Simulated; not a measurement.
# From response functions to U, by hand: CrBr2 in a distorted CdI2 structure

Given the printed responses of CrBr2 in a distorted CdI2 structure, obtain U by hand and check it against the program.

Main program and level: unnamed code; PBE, U by linear response; plane waves, U on orthogonalised atomic orbitals unless named otherwise, collinear spin, no spin–orbit coupling.

**1. Set-up**

The structure is monoclinic, space group C2/m (No. 12). Conventional cell: a = 6.387 Å, b = 3.911 Å, c = 5.915 Å, α = 90.00°, β = 92.26°, γ = 90.00°. Nearest to Cr lie 6 Br at 2.52 to 2.72 Å. Nearest to Br lie 3 Cr at 2.52 to 2.72 Å. CdI2 prototype, lattice guessed from radii. Farther neighbours and most contacts between anions are not listed.

This cell was built for the study (CdI2 prototype, lattice guessed from radii), not taken from an experiment; the compound need not form in this structure.

The cell was relaxed beforehand under PBEsol with U = 4.2 eV on Cr d, ortho-atomic projectors, D3(BJ) dispersion, from parallel moments.

**2. The response run**

File input.yaml:

```yaml
crystal:
  lattice:
    - [3.743087564, -0.097200898, 0.062116979]
    - [-1.955771794, 3.387437191, 0.0]
    - [0.102492894, 0.05917533, 5.913408333]
  atoms:
    - { symbol: Cr, position: [0.0, 0.0, 0.0], spin: 3.9 }
    - { symbol: Br, position: [0.345586904, 0.672793452, 0.252687642] }
    - { symbol: Br, position: [0.654413096, 0.327206548, 0.747312358] }
magnetization:
  spin_polarized: true
kpoints:
  mp_grid: { grid: [6, 6, 3] }
hamiltonian:
  xc: pbe
  hubbard:
    sites: [{ species: Cr, l: d, u_eff: linear-response }]
    projectors: ortho-atomic
    lr: { qmesh: [2, 2, 1] }
scf:
  occupations: { method: fermi_dirac, width: 0.05 }
output:
  eigenvalues: true
```

Command:

```
$ dft run input.yaml --threads 4 --pin off --max-ram 8192MiB --backend cpu --events-out ev --progress --plain --runs-dir out
```

Numbers of over 12 decimals in the logs are rounded to 6 here.

Log:

```text
Engine: dft, aarch64-unknown-linux-gnu
Pseudopotentials: kind: paw
Pseudopotential: Cr, paw, valence charge 14, recommended cutoff 420 eV (normal), Cr.paw
Pseudopotential: Br, paw, valence charge 7, recommended cutoff 420 eV (normal), Br.paw
Functional definition: PBE
  parameter kappa = 0.804
  parameter beta = 0.066725
  exchange = pbe_x(kappa = kappa, mu = beta*pi^2/3)
[...]
k-point 0 ↑: bands = [... 10 lower, 2.9927, 3.6128, 4.5141, 4.5824, 4.9117, 5.7721, 7.5869, 9.4305, ... 2 higher]
  k-point 1 ↑: bands = [... 10 lower, 3.0180, 3.4940, 3.9571, 4.4098, 4.4472, 5.9318, 7.7455, 10.5295, ... 2 higher]
  k-point 2 ↑: bands = [... 10 lower, 2.8323, 3.2511, 4.0563, 4.3793, 4.5313, 5.6442, 7.6265, 10.4822, ... 2 higher]
  k-point 33 ↓: bands = [... 10 lower, 3.6633, 3.7881, 10.1421, 10.5831, 10.9916, 11.2588, 11.3528, 11.6572, ... 2 higher]
Occupation matrices written to <dir>
[key lines of the parts left out:]
SCF converged after 18 iterations
Magnetization: 4.0000 μB (16.0000 up, 12.0000 down)
Free energy (F): -8944.279390 eV
Fermi energy:    6.579463 eV
```

It took 23 s on 4 threads of Arm Neoverse V2, shared host; peak memory 0.66 GiB; 87 s of CPU time.

The cell holds one Cr shell, so at each wavevector the bare response χ₀ and the screened one χ are single numbers (electrons per eV of shift):

| q (fractions) | weight | χ₀ | χ |
| --- | --- | --- | --- |
| 0 0 0 | 0.25 | -0.2123 | -0.1255 |
| 0 -0.5 0 | 0.5 | -1.303 | -0.1714 |
| -0.5 0 0 | 0.25 | -1.316 | -0.1728 |

**3. U from the wavevectors**

In the supercell that the mesh stands for, the matrices χ₀ and χ are diagonal in q. The on-site element of χ₀⁻¹ − χ⁻¹ is then the weighted mean of 1/χ₀(q) − 1/χ(q):

| q | 1/χ₀ | 1/χ | difference (eV) | × weight |
| --- | --- | --- | --- | --- |
| 0 0 0 | -4.710 | -7.968 | 3.258 | 0.814 |
| 0 -0.5 0 | -0.767 | -5.834 | 5.067 | 2.533 |
| -0.5 0 0 | -0.760 | -5.787 | 5.027 | 1.257 |

The sum is U = 4.60 eV.

**4. A self-consistent U**

input.yaml, as its differences from that of step 2:

```diff
@@ -16,5 +16,5 @@
   hubbard:
-    sites: [{ species: Cr, l: d, u_eff: linear-response }]
+    sites: [{ species: Cr, l: d, u_eff: self-consistent }]
     projectors: ortho-atomic
-    lr: { qmesh: [2, 2, 1] }
+    lr: { qmesh: [2, 2, 1], max_cycles: 10 }
 scf:
```

Log:

```text
[...]
LR-U cycle 1: input U_eff = [0.000] eV
Crystal: 3 atoms, lattice volume = 73.826 Å³
Basis set: ecut = 420 eV, 1457 PW (Γ)
Bands: 20, of which v1, the nominal top of the filled ones, is band 14 counted from 1 (13 counted from 0)
Symmetry: 4 space group operations
[...]
k-points: 34 of 108
[...]
Starting moments: Σ|m| = 3.9 μB on 1 of 3 sites
[...]
k-point 0 ↑: bands = [... 10 lower, 3.5915, 4.2178, 4.4807, 4.5416, 4.8668, 6.1096, 7.4898, 9.4319, ... 2 higher]
  k-point 1 ↑: bands = [... 10 lower, 3.3502, 3.7835, 4.3504, 4.4000, 4.4067, 6.2606, 7.6512, 10.5356, ... 2 higher]
  k-point 2 ↑: bands = [... 10 lower, 3.4422, 3.6450, 4.3728, 4.4956, 4.6330, 5.9801, 7.5220, 10.4847, ... 2 higher]
  k-point 33 ↓: bands = [... 10 lower, 3.5840, 3.7236, 9.5311, 10.1624, 10.5388, 10.5928, 11.0945, 11.1792, ... 2 higher]
Occupation matrices written to <dir>
[key lines of the parts left out:]
SCF converged after 18 iterations
Magnetization: 4.0000 μB (16.0000 up, 12.0000 down)
Free energy (F): -8944.766065 eV
Fermi energy:    6.694718 eV
```

The job ended after 66 s (4 threads; peak memory 0.67 GiB; 4.2 min of CPU time).

This run (PBE, q-mesh 2×2×1, self-consistent) fed each U back as the input of the next response:

| cycle | U in (eV) | U out (eV) |
| --- | --- | --- |
| 1 | 0 | 5.12 |
| 2 | 5.12 | 3.271 |
| 3 | 3.271 | 3.333 |
| last | ? | ? |

Take U out as linear in U in through cycles 2 and 3: the slope is (3.333 − 3.271) / (3.271 − 5.12) = -0.0335, and the fixed point U = (3.271 − (-0.0335) × 5.12) / (1 − (-0.0335)) = 3.33 eV.

**5. Outcome**

```
U by hand                          : 4.60 eV
the program's plain matrix element : 4.60 eV
the U that it reports              : 5.12 eV
fixed point from cycles 2 and 3    : 3.33 eV
U after 4 cycles                   : 3.33 eV
```

What this shows: The hand sum gives 4.60 eV against the program's plain element of 4.60 eV; it reports 5.12 eV, after a correction for the finite mesh. The point q = 0 alone, where all images are shifted together, would give 3.26 eV. Inverting the averaged responses instead, 1/⟨χ₀⟩ − 1/⟨χ⟩ = 5.27 eV, leaves out how a shift on one site moves its neighbours. The line through two cycles predicts 3.33 eV; the run ended at 3.33 eV after 4 cycles. A slope between −1 and 0 makes the cycles close in from both sides. U belongs to the state on which the response was measured and to the projectors (ortho-atomic); the state printed in the log is the closing SCF at the computed U. The cell was built from a prototype and relaxed; a distortion that needs a larger cell, or another structure that the compound may prefer, is not captured.

[Logs and program files are shortened in this print: banners, set-up blocks, solver, clock and traceback lines can be left out without a mark of their own.]

[Logs are printed without paths, hosts, clocks, repeated set-up lines and the standing remarks that a program may print on its own settings, such as how far it seeks lower states.]

[Hosts, paths, dates, database ids (printed as entryN), source tags and the programs' standing remarks are cut or masked in the printed files.]

[Where a cell is said to come from a database of computed structures, the database is the Materials Project.]
